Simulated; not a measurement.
## Cost against accuracy in the optics of MgI2 (model structure)

Settings are changed, step by step, from a base run on MgI2 (model structure). The structure is a model built here, which may or may not match a known phase.

Calculated with an electronic-structure code; DFT, PBE, plane-wave PAW, default files, scalar-relativistic, independent-particle optical response without local fields.

Report form: the programs' logs are mostly left out.

## Step 1: Starting point

The cell holds 6 atoms: 4 I and 2 Mg. Its edges and angles: a = 4.140 Å, b = 4.140 Å, c = 43.760 Å, α = 90.0°, β = 90.0°, γ = 120.0°. A layer of MgI2 put 3.1 Å above a layer of MgI2 on their mean lattice constant, shifted by (0.333, 0.667). Vacuum lies along c. The height across the vacuum is the one that the program set for its solve, not the one typed.

## Step 2: Relaxation

The structure was built or cut out here, so it is relaxed before any spectrum is computed.

This step: DFT, PBE, plane-wave PAW, default files, scalar-relativistic, relaxation.

Contents of input.yaml:

```yaml
crystal:
  lattice:
    - [4.14, 0.0, 0.0]
    - [-2.07, 3.58534517, 0.0]
    - [0.0, 0.0, 25.98000029]
  atoms:
    - { symbol: I, position: [0.0, 0.0, 0.44033872] }
    - { symbol: I, position: [0.66666667, 0.33333333, 0.30792917] }
    - { symbol: I, position: [0.33333333, 0.66666667, 0.69207083] }
    - { symbol: I, position: [0.0, 0.0, 0.55966128] }
    - { symbol: Mg, position: [0.33333333, 0.66666667, 0.37413395] }
    - { symbol: Mg, position: [0.66666666, 0.33333334, 0.62586605] }
  periodic: [true, true, false]
kpoints:
  mp_grid: { grid: [8, 8, 1] }
scf:
  occupations: { method: fermi_dirac, width: 0.05 }
hamiltonian:
  xc: pbe
  pseudopotentials: { kind: paw }
  dispersion: d3bj
output:
  forces: true
  stress: true
relax:
  f_tol: 0.02
  max_steps: 50
  cell: {}
```

Run with:

```bash
$ dft run input.yaml --threads 4 --pin off --max-ram 8192MiB --backend cpu --events-out ev --progress --plain --runs-dir out
```

The job ended after 26 s (4 threads of Arm Neoverse V2, shared host; peak memory 1.2 GiB; 98 s of CPU time).

With the open boundary the program solves in a cell lengthened to 43.8 Å along the normal; volumes below are of that cell.

Step by step:

```csv
step,energy less that of the first step (eV),largest force component (eV/Å),volume (Å³)
1,0.0000,2.0193,649.54
2,-0.4134,0.3258,650.10
3,-0.5357,0.2920,643.77
4,-0.5807,0.2182,641.87
5,-0.6077,0.0168,645.60
6,-0.6080,0.0055,645.45
7*,-0.6079,0.0055,645.45
```

Relaxation steps marked * repeat the geometry before them on a plane-wave basis chosen anew for their cell, so energy and pressure can jump there.

Forces are held to the 12 operations that the run works with; a distortion that breaks them can't arise in this run.

```csv
cell as run,before,after,change
a (Å),4.140,4.127,-0.3 %
b (Å),4.140,4.127,-0.3 %
```

The atoms that moved most (Å, along periodic axes as changes of fractional coordinates times the final cell, across vacuum about the mean position):

```csv
atom,dx,dy,dz,length
I4,0.000,0.000,0.517,0.517
I1,0.000,0.000,-0.517,0.517
Mg5,0.000,0.000,-0.478,0.478
Mg6,0.000,0.000,0.478,0.478
I2,0.000,0.000,-0.439,0.439
I3,0.000,0.000,0.439,0.439
```

The relaxed structure:

```cif
data_structure
_symmetry_space_group_name_H-M 'P 1'
_symmetry_Int_Tables_number 1
_cell_length_a 4.1269
_cell_length_b 4.1269
_cell_length_c 43.7600
_cell_angle_alpha 90.000
_cell_angle_beta 90.000
_cell_angle_gamma 120.000
_cell_volume 645.45
loop_
_atom_site_label
_atom_site_type_symbol
_atom_site_fract_x
_atom_site_fract_y
_atom_site_fract_z
_atom_site_occupancy
I1 I 0.00000 0.00000 0.24961 1
I2 I 0.66667 0.33333 0.17278 1
I3 I 0.33333 0.66667 0.42091 1
I4 I 0.00000 0.00000 0.34409 1
Mg5 Mg 0.33333 0.66667 0.21120 1
Mg6 Mg 0.66667 0.33333 0.38249 1
```

The relaxation ends with a largest force component of 0.0055 eV/Å.

## Step 3: Spectrum

The spectrum is a sum over vertical transitions between filled and empty bands at the fixed density, so many empty bands are needed.

This step: DFT, PBE, plane-wave PAW, default files, scalar-relativistic, independent-particle optical response without local fields.

Contents of input.yaml:

```yaml
crystal:
  lattice:
    - [4.1269432522, 0.0, 0.0]
    - [-2.0634716261, 3.5740376963, 0.0]
    - [0.0, 0.0, 25.86]
  atoms:
    - { symbol: I, position: [0.0, 0.0, 0.4200615671] }
    - { symbol: I, position: [0.6666666667, 0.3333333333, 0.2900562217] }
    - { symbol: I, position: [0.3333333333, 0.6666666667, 0.7099437783] }
    - { symbol: I, position: [0.0, 0.0, 0.5799384329] }
    - { symbol: Mg, position: [0.3333333333, 0.6666666667, 0.3550735191] }
    - { symbol: Mg, position: [0.6666666667, 0.3333333333, 0.6449264809] }
kpoints:
  mp_grid: { grid: [8, 8, 1] }
scf:
  occupations: { method: fixed }
hamiltonian:
  xc: pbe
  pseudopotentials: { kind: paw }
output:
  optics:
    e_range: [0, 10]
    de: 0.05
    sigma: 0.1
    nscf_kmesh: { grid: [12, 12, 1] }
    bands: { spectra_wanted_up_to: 10 }
```

It took 56 s on 4 threads; peak memory 1.5 GiB; 3.5 min of CPU time.

This step gave:

* static polarisability along x: 4.316 Å
* onset (0.5 % absorbance, or the direct gap if higher): 3.954 eV
* strongest absorbance peak: 7.439 eV
* peak absorbance: 32.69 %
* least direct gap on the mesh: 3.954 eV
* bands summed: 90
* spectra valid up to: 15.08 eV
* program's estimate of the k-sum error in Im epsilon: 0.13 %
* electrons in the f-sum: 33.46

The absorbance of the free sheet, E ∥ x or y by photon energy; read off at these points:

```csv
photon energy (eV),"absorbance of the free sheet, E ∥ x or y (%)"
3.750,9.9e-4
4.000,1.49
4.250,2.94
4.500,5.44
4.750,10.4
5.000,18.9
5.250,24.1
5.400,26.8
5.500,25.1
5.750,24.6
6.000,27.4
6.250,25.6
6.500,28.1
6.750,29.9
6.950,32.3
7.000,32.1
7.250,28.4
7.450,32.7
7.500,32.0
7.750,28.6
8.000,27.6
8.250,25.7
8.500,19.7
8.750,17.5
9.000,14.6
9.250,12.2
9.500,11.5
9.750,13.3
10.000,13.0
```

The most distinct maxima of the absorbance of the free sheet, E ∥ x or y lie at 5.40, 6.95 and 7.45 eV, the highest at 7.45 eV. 

## Step 4: Functional r2SCAN

r2SCAN is a meta-GGA; through the kinetic-energy density it tends to open gaps somewhat over a GGA.

This step: DFT, r2SCAN, plane-wave PAW, default files, scalar-relativistic, independent-particle optical response without local fields.

Edit input.yaml of step 3 so:

```diff
@@ -17,3 +17,3 @@
 hamiltonian:
-  xc: pbe
+  xc: r2scan
   pseudopotentials: { kind: paw }
```

The job ended after 1.9 min (4 threads; peak memory 2.2 GiB; 7.3 min of CPU time).

Read-outs, printed or worked out from the files:

```
static polarisability along x                         : 3.708 Å
onset (0.5 % absorbance, or the direct gap if higher) : 4.733 eV
strongest absorbance peak                             : 8.110 eV
peak absorbance                                       : 33.00 %
least direct gap on the mesh                          : 4.649 eV
bands summed                                          : 89
spectra valid up to                                   : 15.87 eV
electrons in the f-sum                                : 34.98
```

The runs together. Table of absorbance of the free sheet by photon energy; read off at these points:

```csv
photon energy (eV),base run (%),functional r2SCAN (%)
3.750,9.9e-4,0
4.000,1.49,0
4.250,2.94,0
4.500,5.44,7.4e-5
4.750,10.4,0.648
5.000,18.9,2.78
5.250,24.1,5.64
5.400,26.8,10.7
5.500,25.1,14.2
5.750,24.6,19.8
6.000,27.4,24.6
6.250,25.6,25.0
6.500,28.1,23.4
6.750,29.9,27.2
6.950,32.3,28.2
7.000,32.1,28.8
7.250,28.4,31.7
7.450,32.7,32.2
7.500,32.0,32.4
7.750,28.6,31.4
8.000,27.6,31.5
8.100,27.7,33.0
8.250,25.7,30.1
8.500,19.7,28.1
8.750,17.5,28.9
9.000,14.6,23.0
9.250,12.2,19.3
9.500,11.5,16.8
9.750,13.3,15.0
10.000,13.0,12.8
```

The static polarisability goes from 4.32 to 3.71 Å, the least direct gap goes from 3.95 to 4.65 eV, the onset goes from 3.95 to 4.73 eV and the strongest peak goes from 7.44 to 8.11 eV, at 2.0 times the base run's time.

## Step 5: Functional PBEsol

Another local or semilocal functional on the same cell shows how much of the result is the choice of functional.

This step: DFT, PBEsol, plane-wave PAW, default files, scalar-relativistic, independent-particle optical response without local fields.

Edit input.yaml of step 4 so:

```diff
@@ -17,3 +17,3 @@
 hamiltonian:
-  xc: r2scan
+  xc: pbesol
   pseudopotentials: { kind: paw }
```

Run time: 55 s. Hardware: 4 threads; peak memory 1.5 GiB; 3.5 min of CPU time.

This step gave:

- static polarisability along x: 4.412 Å
- onset (0.5 % absorbance, or the direct gap if higher): 3.874 eV
- strongest absorbance peak: 7.406 eV
- peak absorbance: 33.16 %
- least direct gap on the mesh: 3.874 eV
- bands summed: 90
- spectra valid up to: 15.10 eV
- program's estimate of the k-sum error in Im epsilon: 0.12 %
- electrons in the f-sum: 33.47

The runs together. Table of absorbance of the free sheet by photon energy; read off at these points:

```csv
photon energy (eV),base run (%),functional PBEsol (%)
3.50,0,0
4.00,1.49,2.32
4.50,5.44,5.55
5.00,18.9,19.7
5.40,26.8,26.9
5.50,25.1,25.1
6.00,27.4,26.7
6.50,28.1,27.7
7.00,32.1,31.9
7.40,32.4,33.1
7.50,32.0,31.2
8.00,27.6,27.6
8.50,19.7,18.6
9.00,14.6,14.4
9.50,11.5,11.3
10.00,13.0,12.8
```

The static polarisability goes from 4.32 to 4.41 Å, the least direct gap goes from 3.95 to 3.87 eV, the onset goes from 3.95 to 3.87 eV and the strongest peak goes from 7.44 to 7.41 eV, at about the same cost.

## Step 6: A changed input

In this try the input is made faulty on purpose, to show what that does.

This step: DFT, PBE, plane-wave PAW, default files, scalar-relativistic, independent-particle optical response without local fields.

Edit input.yaml of step 5 so:

```diff
@@ -16,4 +16,6 @@
   occupations: { method: fixed }
+  max_iter: 2
+  convergence: { accept_max_iter: true }
 hamiltonian:
-  xc: pbesol
+  xc: pbe
   pseudopotentials: { kind: paw }
```

The job ended after 56 s (4 threads; peak memory 1.5 GiB).

The fault put into the input: a ground state stopped after two or three iterations (scf.convergence = {"accept_max_iter": true}).

The base run's input doesn't have this fault.

## Step 7: Uniaxial strain, x +2.0 %

Deforming the cell changes overlaps and with them gaps and oscillator strengths.

Edit input.yaml of step 6 so:

```diff
@@ -2,4 +2,4 @@
   lattice:
-    - [4.1269432522, 0.0, 0.0]
-    - [-2.0634716261, 3.5740376963, 0.0]
+    - [4.2094821172, 0.0, 0.0]
+    - [-2.1047410586, 3.5740376963, 0.0]
     - [0.0, 0.0, 25.86]
@@ -16,4 +16,2 @@
   occupations: { method: fixed }
-  max_iter: 2
-  convergence: { accept_max_iter: true }
 hamiltonian:
@@ -26,3 +24,3 @@
     sigma: 0.1
-    nscf_kmesh: { grid: [12, 12, 1] }
+    nscf_kmesh: { grid: [10, 10, 1] }
     bands: { spectra_wanted_up_to: 10 }
```

It took 94 s on 4 threads; peak memory 2 GiB; 5.9 min of CPU time.

Numbers from this step:

```
static polarisability along x                         : 4.275 Å
onset (0.5 % absorbance, or the direct gap if higher) : 3.886 eV
strongest absorbance peak                             : 7.449 eV
peak absorbance                                       : 32.90 %
least direct gap on the mesh                          : 3.853 eV
bands summed                                          : 91
spectra valid up to                                   : 15.27 eV
program's estimate of the k-sum error in Im epsilon   : 0.17 %
electrons in the f-sum                                : 33.49
```

The atoms keep their fractional positions in the strained cell; they aren't relaxed.

The static polarisability goes from 4.32 to 4.28 Å, the least direct gap goes from 3.95 to 3.85 eV, the onset goes from 3.95 to 3.89 eV and the strongest peak hardly moves (7.439 to 7.449 eV), at 1.7 times the base run's time.

## Step 8: Functional LDA

The cell stays as it is, so only the potential changes with the functional.

This step: DFT, LDA, plane-wave PAW, default files, scalar-relativistic, independent-particle optical response without local fields.

Edit input.yaml of step 7 so:

```diff
@@ -2,4 +2,4 @@
   lattice:
-    - [4.2094821172, 0.0, 0.0]
-    - [-2.1047410586, 3.5740376963, 0.0]
+    - [4.1269432522, 0.0, 0.0]
+    - [-2.0634716261, 3.5740376963, 0.0]
     - [0.0, 0.0, 25.86]
@@ -17,3 +17,3 @@
 hamiltonian:
-  xc: pbe
+  xc: lda
   pseudopotentials: { kind: paw }
@@ -24,3 +24,3 @@
     sigma: 0.1
-    nscf_kmesh: { grid: [10, 10, 1] }
+    nscf_kmesh: { grid: [12, 12, 1] }
     bands: { spectra_wanted_up_to: 10 }
```

The job ended after 57 s (4 threads; peak memory 1.5 GiB).

This step gave:

```
static polarisability along x                         : 4.513 Å
onset (0.5 % absorbance, or the direct gap if higher) : 3.707 eV
strongest absorbance peak                             : 7.381 eV
peak absorbance                                       : 33.20 %
least direct gap on the mesh                          : 3.707 eV
bands summed                                          : 90
spectra valid up to                                   : 15.05 eV
program's estimate of the k-sum error in Im epsilon   : 0.13 %
electrons in the f-sum                                : 33.47
```

The runs together. The absorbance of the free sheet by photon energy; read off at these points:

```csv
photon energy (eV),base run (%),functional LDA (%)
3.50,0,7.7e-4
4.00,1.49,2.62
4.50,5.44,6.77
5.00,18.9,21.0
5.40,26.8,24.5
5.50,25.1,23.7
6.00,27.4,25.2
6.50,28.1,28.8
7.00,32.1,30.3
7.40,32.4,33.1
7.50,32.0,29.6
8.00,27.6,26.9
8.50,19.7,18.6
9.00,14.6,13.8
9.50,11.5,11.5
10.00,13.0,12.5
```

The static polarisability goes from 4.32 to 4.51 Å, the least direct gap goes from 3.95 to 3.71 eV, the onset goes from 3.95 to 3.71 eV and the strongest peak goes from 7.44 to 7.38 eV, at about the same cost.

## Step 9: Cost and result

Missteps, static runs and runs along another axis are left out of this table.

Times are for 4 threads of Arm Neoverse V2, shared host. The runs compared:

```csv
no.,run,static polarisability along x (Å),"onset (0.5 % absorbance, or the direct gap if higher) (eV)",least direct gap on the mesh (eV),strongest absorbance peak (eV),time,memory (GiB)
1,spectrum,4.316,3.954,3.954,7.439,56 s,1.5
2,functional r2SCAN,3.708,4.733,4.649,8.110,1.9 min,2.2
3,functional PBEsol,4.412,3.874,3.874,7.406,55 s,1.5
4,"uniaxial strain, x +2.0 %",4.275,3.886,3.853,7.449,94 s,2.0
5,functional LDA,4.513,3.707,3.707,7.381,57 s,1.5
```

## Step 10: What came out

```json
{
  "static polarisability along x": "4.32 Å",
  "onset (0.5 % absorbance, or the direct gap if higher)": "3.95 eV",
  "strongest absorbance peak": "7.44 eV",
  "peak absorbance": "32.7 %"
}
```

In words: The static polarisability, missteps apart, moves most in “functional r2SCAN” (-14 %), “functional LDA” (+5 %) and “functional PBEsol” (+2 %). It changes by under 1 % in “uniaxial strain, x +2.0 %”. In the base run the highest peak of the absorbance is 32.7 % of normally incident light, at 7.44 eV (E ∥ x, up to 10 eV). Across the runs of step 9 the static polarisability along x runs from 3.71 Å (functional r2SCAN) to 4.51 Å (functional LDA), while the wall time spans a factor of 2.1. Excitons and phonon-assisted transitions are missing, and so are local fields; PBE gaps are as a rule too small, which pulls the onset down and the polarisability up. In the base run ε includes the program's bounded estimate of what the bands above those summed add. Spin-orbit coupling is left out although heavy atoms are present. In the base run the cell is 25.9 Å high, and the in-plane polarisability is (ε − 1) times that height over 4π; a run in another cell uses its own height.

[Logs are printed without paths, hosts, clocks, repeated set-up lines and the standing remarks that a program may print on its own settings, such as how far it seeks lower states.]

[Hosts, paths, dates, database ids (printed as entryN), source tags and the programs' standing remarks are cut or masked in the printed files.]
